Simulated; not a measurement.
# GaN (honeycomb multilayer): band gap by G0W0 on PBE, part 2 of 2

Aim: the quasiparticle gap of GaN (honeycomb multilayer), starting from PBE.

PBE, then G0W0 on it, plane waves, PAW. Known limits of the many-body steps: not at the basis limit; coarse mesh for a sheet; no spin-orbit coupling.

So far. Step 2 (The PBE band structure): The gap is indirect, with the least direct gap 0.44 eV higher. Step 3 (G0W0 on the 6×6×1 mesh): The gap on the mesh goes from 1.91 eV to 3.27 eV, a correction of +1.35 eV. Between the two edge states, bare exchange in place of the xc potential would open the gap by 7.63 eV, and correlation takes back 6.28 eV.

**3. G0W0 on the 6×6×1 mesh (continued)**

Level of this step: G0W0 on PBE, plane waves, PAW; PAW set soft_1.

How the two edges are built up, in eV (the quasiparticle level is the starting level plus Σx plus Σc less Vxc):

```
 run               edge  start      Σx     Σc     Vxc     Z     QP
G0W0        valence top  -5.26  -21.66   3.23  -17.97  0.75  -5.72
G0W0  conduction bottom  -3.35  -10.53  -3.05  -14.48  0.80  -2.45
```

The mesh misses an edge: the PBE gap is 1.91 eV on it and 1.90 eV over path and its own mesh together. Taking the shift of +1.35 eV as rigid gives 3.25 eV for the zone.

**4. Spin-orbit coupling**

The many-body steps leave out spin-orbit coupling, so its effect is taken from a two-component run, with twice the bands.

This step: DFT, PBE with spin-orbit coupling, plane waves, PAW; PAW set soft_1.

Contents of input.yaml:

```yaml
crystal:
  lattice:
    - [3.2778388003, 0.0, 0.0]
    - [-1.6389194002, 2.8386916706, 0.0]
    - [0.0, 0.0, 32.9]
  atoms:
    - { symbol: Ga, position: [0.3333333333, 0.6666666667, 0.4276358944] }
    - { symbol: "N", position: [0.6666666667, 0.3333333333, 0.4261069584] }
    - { symbol: Ga, position: [0.6666666667, 0.3333333333, 0.5] }
    - { symbol: "N", position: [0.3333333333, 0.6666666667, 0.5] }
    - { symbol: Ga, position: [0.3333333333, 0.6666666667, 0.5723641056] }
    - { symbol: "N", position: [0.6666666667, 0.3333333333, 0.5738930416] }
  periodic: [true, true, false]
kpoints:
  mp_grid: { grid: [6, 6, 1] }
  band_path:
    path:
      - [0.0, 0.0, 0.0]
      - [0.5, 0.0, 0.0]
      - [0.3333333333, 0.3333333333, 0.0]
      - [0.1333333333, 0.1333333333, 0.0]
    npoints: 1
hamiltonian:
  xc: pbe
  pseudopotentials: { kind: paw_fr, paw: { folder: soft_1 } }
scf:
  occupations: { method: fixed }
  n_extra_bands: 12
magnetization:
  noncollinear: true
  spin_orbit: true
output:
  eigenvalues: true
  write_density: true
  write_potential: true
  elf: true
  volumetric_format: npy
```

Run with:

```sh
dft run input.yaml --threads 4 --pin off --max-ram 17510MiB --backend cpu --events-out ev --progress --plain --runs-dir out
```

Numbers of over 12 decimals in the logs are rounded to 6 here.

Output:

```text
[...]
non-collinear run that drives no moment, with spin-orbit: no starting moment large enough to seed its density (crystal.atoms[].spin), no starting occupations that ask for one, no magnetisation constraint and no magnetic field, so the semilocal B_xc is pinned to zero
Crystal: 6 atoms, lattice volume = 306.127 Å³
Basis set: ecut = 420 eV, 6085 PW (Γ)
Bands: 66, of which v1, the nominal top of the filled ones, is band 54 counted from 1 (53 counted from 0)
Symmetry: 12 space group operations + 12 with time reversal
[...]
k-points: 7 of 36 (time reversal used)
Projection manifold: j_resolved (fully-relativistic pseudo-atomic orbitals)
[...]
SCF iter   1: F=—  HF=-12509.059239 eV  |F-HF|=—  |Δ(HF+E_count)|=         —  Δρ=8.08e-2  dr2=2.40e1  dr2_m=0.00e0 (ungated)  ethr=3.10e-3  |M|=0.00e0 ∫|m|=0.00e0 μB  |m|>n=0.0e0 m-floor=0.0e0 τ_xc=0.0e0  β_m=0.30  ⟨swp⟩=6.3  Hψ=2554  notcnv=0  defer=48
[...]
spin=Noncollinear: Resta preconditioning applied to the charge; magnetization (m_x, m_y, m_z) channels mix plain (no charge-response kernel on spin).
SCF iter   2: F=—  HF=-12502.857956 eV  |F-HF|=—  |Δ(HF+E_count)|=    6.20e0  Δρ=2.99e-2  dr2=2.68e0  dr2_m=0.00e0 (ungated)  ethr=3.10e-3  |M|=0.00e0 ∫|m|=0.00e0 μB  |m|>n=0.0e0 m-floor=0.0e0 τ_xc=0.0e0  β_m=0.36  ⟨swp⟩=3.7  Hψ=1096  notcnv=0  defer=56
[...]
SCF iter  11: F=-12502.326870 eV  HF=-12502.326870 eV  |F-HF|=1.15e-8  |Δ(HF+E_count)|=   2.87e-8  Δρ=3.66e-6  dr2=2.65e-8  dr2_m=0.00e0 (ungated)  ethr=1.85e-10  |M|=0.00e0 ∫|m|=0.00e0 μB  |m|>n=0.0e0 m-floor=0.0e0 τ_xc=0.0e0  ⟨swp⟩=62.4  Hψ=3981  notcnv=0
SCF 1 converged in 11 iterations: F = -12502.326870 eV  dr2 = 2.65e-8
[...]
SCF converged after 11 iterations
Magnetization: |M| = 0.0000 μB,  M = (+0.0000, +0.0000, +0.0000) μB
Absolute magnetization: 0.0000 μB (∫|m|)
  site 0: m = (+0.0000, +0.0000, +0.0000) μB, |m| = 0.0000 μB  (R = 0.78 Å)
  site 1: m = (+0.0000, +0.0000, +0.0000) μB, |m| = 0.0000 μB  (R = 0.78 Å)
  site 2: m = (+0.0000, +0.0000, +0.0000) μB, |m| = 0.0000 μB  (R = 0.78 Å)
  site 3: m = (+0.0000, +0.0000, +0.0000) μB, |m| = 0.0000 μB  (R = 0.78 Å)
  site 4: m = (+0.0000, +0.0000, +0.0000) μB, |m| = 0.0000 μB  (R = 0.78 Å)
  site 5: m = (+0.0000, +0.0000, +0.0000) μB, |m| = 0.0000 μB  (R = 0.78 Å)
Free energy (F): -12502.326870 eV
[...]
Internal energy: -12502.326870 eV  (E = F + TS)
E sigma→0 (E₀):  -12502.326870 eV
Fermi energy:    -5.262272 eV
[...]
--- Band table (eV; the first three rows and the last of 7) ---
  k-point 0: bands = [... 50 lower, -5.6869, -5.6869, -5.6801, -5.6801, -3.3497, -3.3497, -2.0818, -2.0818, ... 8 higher]
  k-point 1: bands = [... 50 lower, -6.0651, -6.0651, -5.3363, -5.3363, -1.9419, -1.9419, -1.4194 (-1.4194°), -1.4194 (-1.4194°), ... 8 higher]
  k-point 2: bands = [... 50 lower, -6.2456, -6.2456, -5.4159, -5.4159, -0.9365, -0.9365, -0.7085, -0.7085, ... 8 higher]
  k-point 6: bands = [... 50 lower, -6.4676, -6.4605, -5.3279, -5.3220, 0.1117, 0.1134, 0.8694, 0.8739, ... 8 higher]
  ° read free of the cell's end (the report's vacuum.weakly_bound_levels)
```

Wall time 25 s (4 threads of Arm Neoverse V2, shared host); peak memory 1.8 GiB; 88 s of CPU time.

This step gave:

| Item | Value |
| --- | --- |
| gap | 1.897 eV |
| valence top at | k = (0.133, 0.133, 0.000) |
| conduction bottom at | Γ |
| least direct gap | 2.330 eV |
| cell height | 32.9 Å |
| thickness between outer atoms | 4.862 Å |
| ionisation potential (top face) | 5.246 eV |
| electron affinity (top face) | 3.350 eV |

The gap is that of PBE.

With spin-orbit coupling the PBE gap goes from 1.898 eV to 1.897 eV, a change of −0.001 eV, read at the same corners and edge points and on the mesh. Added to the G0W0 gap, 3.250 eV (3.265 eV on the mesh, less 0.015 eV for edges off it), it gives 3.249 eV.

**5. Outcome**

* PBE gap: 1.90 eV, indirect
* G0W0 gap on the mesh: 3.27 eV, from k = (0.167, 0.167, 0.000) to k = Γ
* G0W0 gap over the zone (rigid shift): 3.25 eV
* with the spin-orbit change: 3.25 eV
* GW settings: 6×6×1 mesh, 364 empty bands, screening to 65 eV, PAW set soft_1 files
* known limits: not at the basis limit; coarse mesh for a sheet

G0W0 changes the gap by +1.35 eV, from 1.91 eV to 3.27 eV on the mesh: the valence edge shifts by −0.45 eV and the conduction edge by +0.90 eV on the run's own scale; in a sheet such absolute shifts are far from their band limit. Z is 0.75 and 0.80 at the edges, as usual for well-defined quasiparticles. The GW step took 2.4 min, about 27 times the 5.2 s of the PBE step. The run is at finite bands, cutoff and mesh; with a second rung (177 bands and 36 eV gave 3.14 eV, 391 bands and 65 eV 3.27 eV), a line in one over the bands estimates the limit at 3.37 eV on this mesh. The mesh in the plane is coarse for a sheet; gap and any exciton binding can still move on denser ones.

[Paths, hosts, dates, memory and timing lines, banners, echoed tables and standing remarks are left out of the program output.]

[Logs are printed without paths, hosts, clocks, repeated set-up lines and the standing remarks that a program may print on its own settings, such as how far it seeks lower states.]

[Runs of the session that timed out or met a known fault of the program may be left out.]

[Cells called generated may have been cut or substituted from an entry of the Crystallography Open Database or the Materials Project.]

[Hosts, paths, dates, database ids (printed as entryN), source tags and the programs' standing remarks are cut or masked in the printed files.]
